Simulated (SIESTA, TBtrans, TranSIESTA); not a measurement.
# 4 layers of NaF(001) between Nb(100) leads: electron transport, part 4 of 4

Wanted: T(E) and the current-voltage curve of 4 layers of NaF(001) between Nb(100) leads. The current runs along the third cell vector; the first and last atoms are layers of the leads.

SIESTA 5.4.2, TranSIESTA 5.4.2 and TBtrans 5.4.2; PBEsol, numerical atomic orbitals (SZP), PseudoDojo norm-conserving files converted to PSML; Green functions with half-infinite leads (the session's first sound run).

So far, transmission at the Fermi level: step 4 (transmission at zero bias) 0.00328; step 6 (bias -0.3 V) 0.00257. Also open channels of the lead: step 4 2.74.

## 7. Self-consistent junction under bias, bias -0.6 V

This step: PBEsol, numerical atomic orbitals (SZP), PseudoDojo norm-conserving files converted to PSML; open system by non-equilibrium Green functions (TranSIESTA 5.4.2).

The bias moves on to -0.6 V from the last converged density.

Input file DEV.fdf:

```
SystemLabel DEV
NumberOfAtoms 20
NumberOfSpecies 3
%block ChemicalSpeciesLabel
  1 41 Nb
  2 9 F
  3 11 Na
%endblock ChemicalSpeciesLabel
LatticeConstant 1.0 Ang
%block LatticeVectors
  3.320000 0.000000 0.000000
  0.000000 3.320000 0.000000
  0.000000 0.000000 30.160000
%endblock LatticeVectors
AtomicCoordinatesFormat Ang
%block AtomicCoordinatesAndAtomicSpecies
  0.000000 0.000000 0.830000 1
  1.660000 1.660000 2.490000 1
  0.000000 0.000000 4.150000 1
  1.660000 1.660000 5.810000 1
  0.000000 0.000000 7.470000 1
  1.660000 1.660000 9.130000 1
  1.660000 1.660000 11.630000 2
  0.000000 0.000000 11.630000 3
  0.000000 0.000000 13.930000 2
  1.660000 1.660000 13.930000 3
  1.660000 1.660000 16.230000 2
  0.000000 0.000000 16.230000 3
  0.000000 0.000000 18.530000 2
  1.660000 1.660000 18.530000 3
  0.000000 0.000000 21.030000 1
  1.660000 1.660000 22.690000 1
  0.000000 0.000000 24.350000 1
  1.660000 1.660000 26.010000 1
  0.000000 0.000000 27.670000 1
  1.660000 1.660000 29.330000 1
%endblock AtomicCoordinatesAndAtomicSpecies
XC.Functional GGA
XC.Authors PBEsol
PAO.BasisSize SZP
PAO.EnergyShift 0.01 Ry
PAO.SplitNorm 0.15
Mesh.Cutoff 300 Ry
ElectronicTemperature 300 K
Spin non-polarized
MaxSCFIterations 120
SCF.MustConverge true
SCF.DM.Tolerance 0.002
SCF.H.Tolerance 0.03 eV
TS.SCF.DM.Tolerance 0.0001
TS.SCF.H.Tolerance 3.675e-04 Ry
SCF.Mixer.Method Pulay
SCF.Mixer.Weight 0.05
SCF.Mixer.History 4
WriteMullikenPop 1
%block kgrid.MonkhorstPack
  8 0 0 0.0
  0 8 0 0.0
  0 0 2 0.0
%endblock kgrid.MonkhorstPack
%block TS.Elecs
  Left
  Right
%endblock TS.Elecs
%block TS.Elec.Left
  HS ELEC.TSHS
  DM-init bulk
  chemical-potential Left
  semi-inf-direction -A3
  electrode-position 1
  bulk true
  Eta 0.0001 eV
  Out-of-core true
  tbt.Out-of-core false
%endblock TS.Elec.Left
%block TS.Elec.Right
  HS ELEC.TSHS
  DM-init bulk
  chemical-potential Right
  semi-inf-direction +A3
  electrode-position end -1
  bulk true
  Eta 0.0001 eV
  Out-of-core true
  tbt.Out-of-core false
%endblock TS.Elec.Right
%block TS.ChemPots
  Left
  Right
%endblock TS.ChemPots
%block TS.ChemPot.Left
  mu V/2
  contour.eq
    begin
      C-Left
      T-Left
    end
%endblock TS.ChemPot.Left
%block TS.Contour.C-Left
  part circle
  from -80.0 eV + V/2 to -10 kT + V/2
  points 40
  method g-legendre
%endblock TS.Contour.C-Left
%block TS.Contour.T-Left
  part tail
  from prev to inf
  points 10
  method g-fermi
%endblock TS.Contour.T-Left
%block TS.ChemPot.Right
  mu -V/2
  contour.eq
    begin
      C-Right
      T-Right
    end
%endblock TS.ChemPot.Right
%block TS.Contour.C-Right
  part circle
  from -80.0 eV - V/2 to -10 kT - V/2
  points 40
  method g-legendre
%endblock TS.Contour.C-Right
%block TS.Contour.T-Right
  part tail
  from prev to inf
  points 10
  method g-fermi
%endblock TS.Contour.T-Right
TS.Elecs.Neglect.Principal true
TS.Contours.Eq.Pole 2.5 eV
%block TS.Contours.nEq
  neq
%endblock TS.Contours.nEq
%block TS.Contour.nEq.neq
  part line
  from -|V|/2 - 5 kT to |V|/2 + 5 kT
  delta 0.02 eV
  method mid-rule
%endblock TS.Contour.nEq.neq
Diag.ParallelOverK true
SaveElectrostaticPotential true
DM.UseSaveDM true
SolutionMethod transiesta
TS.Voltage -0.6 eV
TS.SCF.dQ.Converge false
TS.Contours.nEq.Eta 0.005 eV
```

Run with:

```sh
$ OMP_NUM_THREADS=1 mpirun -n 4 siesta DEV.fdf > main.scf-0.6.out
```

The program printed:

```text
[...]
initatomlists: Number of atoms, orbitals, and projectors:     20   224   300
siesta: k-grid: Number of k-points = 77
ts: Voltage                                         =   -0.6000 Volts
Attempting to read DM, EDM from TSDE file... Succeeded...
InitMesh: MESH = 36 x 36 x 320 = 414720
[...]
iscf     Eharris(eV)        E_KS(eV)     FreeEng(eV)     dDmax    Ef(eV) dHmax(eV)
[...]
ts-scf:  105   -33538.617724   -33538.608090   -33538.608090  0.000506 -4.490169  0.003574
ts-q:   114.808    50.787     1.196    50.787     1.198 -0.115E-01
[...]
ts-scf:  107   -33538.608840   -33538.610559   -33538.610559  0.000154 -4.490169  0.001047
ts-q:   114.808    50.787     1.196    50.787     1.198 -0.116E-01
ts-scf:  108   -33538.609813   -33538.610189   -33538.610189  0.000053 -4.490169  0.000945
[...]
SCF Convergence by DM+H criterion
max |DM_out - DM_in|         :     0.0000534656
max |H_out - H_in|      (eV) :     0.0009449455
     Q(TS) - Q(dev)          :    -0.0115539321
SCF cycle converged after 108 iterations
Total charge                  [Q]  :    219.98845
Excess charge                [dQ]  : -1.15539E-02
siesta:         Total =  -27959.086295
siesta:         Fermi =      -4.490169
Job completed
```

It took 12 min on 4 MPI ranks of Arm Neoverse V2, shared host; peak memory 0.96 GiB.

Electrostatic, planar mean. Table of potential energy less that at 0 V, bias -0.6 V by z:

| z (Å) | potential energy less that at 0 V, bias -0.6 V (eV) |
| --- | --- |
| 0 | -0.300 |
| 1 | -0.300 |
| 2 | -0.299 |
| 3 | -0.299 |
| 4 | -0.298 |
| 5 | -0.298 |
| 6 | -0.299 |
| 7 | -0.298 |
| 8 | -0.299 |
| 9 | -0.299 |
| 10 | -0.299 |
| 11 | -0.237 |
| 12 | -0.160 |
| 13 | -0.0460 |
| 14 | 0.0513 |
| 15 | 0.142 |
| 16 | 0.214 |
| 17 | 0.254 |
| 18 | 0.285 |
| 19 | 0.298 |
| 20 | 0.302 |
| 21 | 0.300 |
| 22 | 0.300 |
| 23 | 0.300 |
| 24 | 0.299 |
| 25 | 0.299 |
| 26 | 0.300 |
| 27 | 0.300 |
| 28 | 0.301 |
| 29 | 0.301 |
| 30 | 0.302 |

The open region is not held to a fixed charge; it ends 0.012 electron under neutrality, which is small. Between means over 1.5 Å inside either lead (below z = 9.1 and above 21.0 Å) the potential energy changes by 99.7 % of the bias.

## 8. Transmission and current under bias, bias -0.6 V

This step: PBEsol, numerical atomic orbitals (SZP), PseudoDojo norm-conserving files converted to PSML; open system by non-equilibrium Green functions (TBtrans 5.4.2).

Input file TBT.fdf:

```
TS.Voltage -0.6 eV
%block TBT.k
  16 0 0 0.0
  0 16 0 0.0
  0 0 1 0.0
%endblock TBT.k
%block TBT.Contour.line
  from -1.02 eV to 1.02 eV
  delta 0.04 eV
  method mid-rule
%endblock TBT.Contour.line
TBT.T.Bulk true
TBT.DOS.Gf true
TBT.T.Eig 0
TBT.Elecs.Eta 0.0001 eV
%include DEV.fdf
```

Run with:

```sh
$ OMP_NUM_THREADS=1 mpirun -n 4 tbtrans TBT.fdf > main.tbt-0.6.out
```

The program printed:

```text
[set-up: chosen lines alone; mixer, timer, moment and ruler lines and repeats of a warning are left out throughout]
                           *  WELCOME TO TBtrans  *
reinit: Reading from file TBT.fdf
reinit: System Label: DEV
tbt: Number of transport k-points = 130
tbt: Electronic temperature (reference)             =  300.0000 K
tbt: Voltage                                        =   -0.6000 Volts
tbt:           >> Electrodes <<
tbt: >> Left
tbt:   Chemical shift                               =   -0.300000 eV
[...]
tbt:   Chemical shift                               =    0.300000 eV
tbt:   Electronic temperature                       =  300.000000 K
tbt:   Electrode self-energy imaginary Eta          =  0.1000E-03 eV
ts:              >> TBtrans contour <<
 Left principal cell is perfect!
 Right principal cell is perfect!
Region (12): [A]-device
  [ 5 -- 16 ]
  [ 1 -- 4 ]
  [ 17 -- 20 ]
  [ 12 -- 16 ]
Region (3): [TRI] device region
tbt: [memory] sum of electrode and sparse: 4.795 MB
tbt: Estimated file size of DEV.TBT.nc: 5.750 MB
[...]
Currents (ensure entire Fermi function window):
Left -> Right, V [V] / I [A]: -.600000     V / -.312465E-07 A
Left -> Right, V [V] / P [W]: -.600000     V / -.163499E-07 W
```

It took 29 s on 4 MPI ranks; peak memory 0.18 GiB.

This step gave:

| Property | Result |
| --- | --- |
| transmission at the Fermi level | 7.39e-5 |
| current | -6.25e-8 A, both spins |

One spin; bias -0.6 V. Transmission against energy, zero at the mean Fermi level:

| energy (eV) | transmission |
| --- | --- |
| -1.000 | 1.6e-5 |
| -0.920 | 2.4e-5 |
| -0.880 | 1.8e-5 |
| -0.800 | 1.9e-5 |
| -0.720 | 3.8e-5 |
| -0.640 | 1.3e-4 |
| -0.600 | 1.1e-4 |
| -0.520 | 7.1e-5 |
| -0.440 | 1.2e-4 |
| -0.360 | 7.8e-5 |
| -0.320 | 8.2e-5 |
| -0.240 | 1.0e-4 |
| -0.160 | 1.8e-4 |
| -0.120 | 3.1e-4 |
| -0.040 | 2.1e-4 |
| 0.000 | 7.4e-5 |
| 0.040 | 1.7e-4 |
| 0.120 | 2.7e-4 |
| 0.160 | 0.00254 |
| 0.240 | 0.00413 |
| 0.320 | 0.0103 |
| 0.360 | 0.0116 |
| 0.440 | 0.0141 |
| 0.520 | 0.00807 |
| 0.600 | 0.00865 |
| 0.640 | 0.00700 |
| 0.720 | 0.0142 |
| 0.800 | 0.0463 |
| 0.880 | 0.0485 |
| 0.920 | 0.0513 |
| 1.000 | 0.0512 |

The current is -62.5 nA for both spins, so I/V is 0.00134 G0. TBtrans prints one spin, half of that.

## 9. Self-consistent junction under bias, bias -0.9 V

This step: PBEsol, numerical atomic orbitals (SZP), PseudoDojo norm-conserving files converted to PSML; open system by non-equilibrium Green functions (TranSIESTA 5.4.2).

The bias moves on to -0.9 V from the last converged density.

Edit DEV.fdf of step 7 so:

```diff
@@ -145,3 +145,3 @@
 SolutionMethod transiesta
-TS.Voltage -0.6 eV
+TS.Voltage -0.9 eV
 TS.SCF.dQ.Converge false
```

Run with:

```sh
$ OMP_NUM_THREADS=1 mpirun -n 4 siesta DEV.fdf > main.scf-0.9.out
```

The program printed:

```text
[set-up: chosen lines alone; mixer, timer, moment and ruler lines and repeats of a warning are left out throughout]
                           *  WELCOME TO SIESTA  *
reinit: Reading from file DEV.fdf
reinit: System Label: DEV
Semicore shell(s) with  8 electrons included in the valence for Nb
Semicore shell(s) with  8 electrons included in the valence for Na
# WARNING: This information might be incomplete!
siesta: System type = bulk
initatomlists: Number of atoms, orbitals, and projectors:     20   224   300
redata: Spin configuration                          = none
redata: Mesh Cutoff                                 =   300.0000 Ry
redata: Max. number of SCF Iter                     =      120
Total number of electrons:   220.000000
siesta: k-grid: Number of k-points = 77
Electrode: Left has very few k-points in the semi-infinite direction, at least 20 is recommended.
ts: Voltage                                         =   -0.9000 Volts
ts: Electronic temperature                          =  300.000000 K
ts: Solution method                                 =    BTD
ts:           >> Electrodes <<
ts: >> Left
ts:   Semi-infinite direction for electrode         = negative wrt. E3
ts:   Chemical shift                                =   -0.450000 eV
ts:   Electronic temperature                        =  300.000000 K
ts:   Bulk H, S in electrode region                 =    T
ts: >> Right
ts:   Semi-infinite direction for electrode         = positive wrt. E3
ts:   Chemical shift                                =    0.450000 eV
ts:   Electronic temperature                        =  300.000000 K
ts:   Bulk H, S in electrode region                 =    T
ts:            >> Residual contour <<
ts:    Number of poles                              =   16
ts:    Number of poles                              =   16
ts:          >> Equilibrium contour <<
ts:         >> non-Equilibrium contour <<
 Left principal cell is perfect!
 Right principal cell is perfect!
Attempting to read DM, EDM from TSDE file... Succeeded...
                     *  WELCOME TO TRANSIESTA  *
InitMesh: MESH = 36 x 36 x 320 = 414720
InitMesh: Mesh cutoff (required, used) =   300.000   311.128 Ry
[...]
transiesta: Charge distribution, target =    220.00000
Total charge                  [Q]  :    219.98846
Device                        [D]  :    114.80763
Left                          [E1] :    50.78691
Left                 / device [C1] :     1.19624
Right                         [E2] :    50.78691
Right                / device [C2] :     1.19768
Other                         [O]  :      1.21309
Excess charge                [dQ]  : -1.15420E-02
ts-q:         D        E1        C1        E2        C2         dQ
ts-q:   115.141    50.787     0.605    50.787     1.426 -0.410E-01
[...]
iscf     Eharris(eV)        E_KS(eV)     FreeEng(eV)     dDmax    Ef(eV) dHmax(eV)
ts-scf:    1   -33460.429877   -33511.143324   -33511.143324  0.081846 -4.490169 36.894431
ts-q:   167.944    50.787     1.710    50.787  -106.034 -0.536E+02
ts-scf:    2   164027.594771    30949.021257    30949.021257 28.227226 -4.490169**********
[... further lines left out ...]
ts-scf:  118   -33538.694644   -33538.604160   -33538.604160  0.001197 -4.490169  0.093149
ts-q:   114.810    50.787     1.195    50.787     1.200 -0.770E-02
ts-scf:  119   -33538.782838   -33538.692466   -33538.692466  0.002915 -4.490169  0.045451
ts-q:   114.807    50.787     1.196    50.787     1.195 -0.148E-01
ts-scf:  120   -33538.468416   -33538.582246   -33538.582246  0.006998 -4.490169  0.061460
SCF_NOT_CONV: SCF did not converge in maximum number of steps (required).
[...]
Stopping Program from Node:    0
```

Run time: 14 min. Hardware: 4 MPI ranks; peak memory 0.96 GiB.

No converged result was reached; the numbers in the log don't describe the system.

Under bias the cycle did not settle; smaller steps in voltage or gentler mixing are the usual cure. The sweep ends here.

## 10. The I-V curve

This step: PBEsol, numerical atomic orbitals (SZP), PseudoDojo norm-conserving files converted to PSML; open system by non-equilibrium Green functions (SIESTA post-processed).

The currents of all voltages are gathered, beside the estimate that a fixed zero-bias T(E) would give.

The current through one cell, both spins by bias:

| bias (V) | self-consistent (nA) | from the zero-bias transmission (nA) |
| --- | --- | --- |
| 0.000 | 0 | 0 |
| -0.300 | -24.0 | -162 |
| -0.600 | -62.5 | -374 |

## 11. What came out

```
conductance, first run       : 0.00385 G₀
current at -0.6 V, first run : -62.5 nA
```

The junction conducts 0.00385 G0 at zero bias and carries -62.5 nA at -0.6 V. The junction passes 0.14 % of what the lead's channels allow, which is tunnelling. At -0.6 V the self-consistent current is 0.17 times what the zero-bias transmission gives. At -0.6 V, 100 % of the bias drops between the leads' faces. The geometry stands as built, unrelaxed; at zero bias the first case bears forces up to 1.3 eV/Å on atoms away from the electrode layers. Under bias the drop is one-sided, so the current's departure from the zero-bias estimate wants care. The transverse mesh and the energy step were not refined, so the conductance is not shown to be converged. TranSIESTA warns that the electrodes have fewer than the 20 k-points along the current that it recommends. The barrier is strained to the lead's lattice, with one termination and registry; semilocal functionals give it too small a gap.

[Logs are printed without paths, hosts, clocks, repeated set-up lines and the standing remarks that a program may print on its own settings, such as how far it seeks lower states.]

[Hosts, paths, dates, database ids (printed as entryN), source tags and the programs' standing remarks are cut or masked in the printed files.]

[The hand estimate by Mott's formula is printed only where it lies within 25 % of the full integral.]
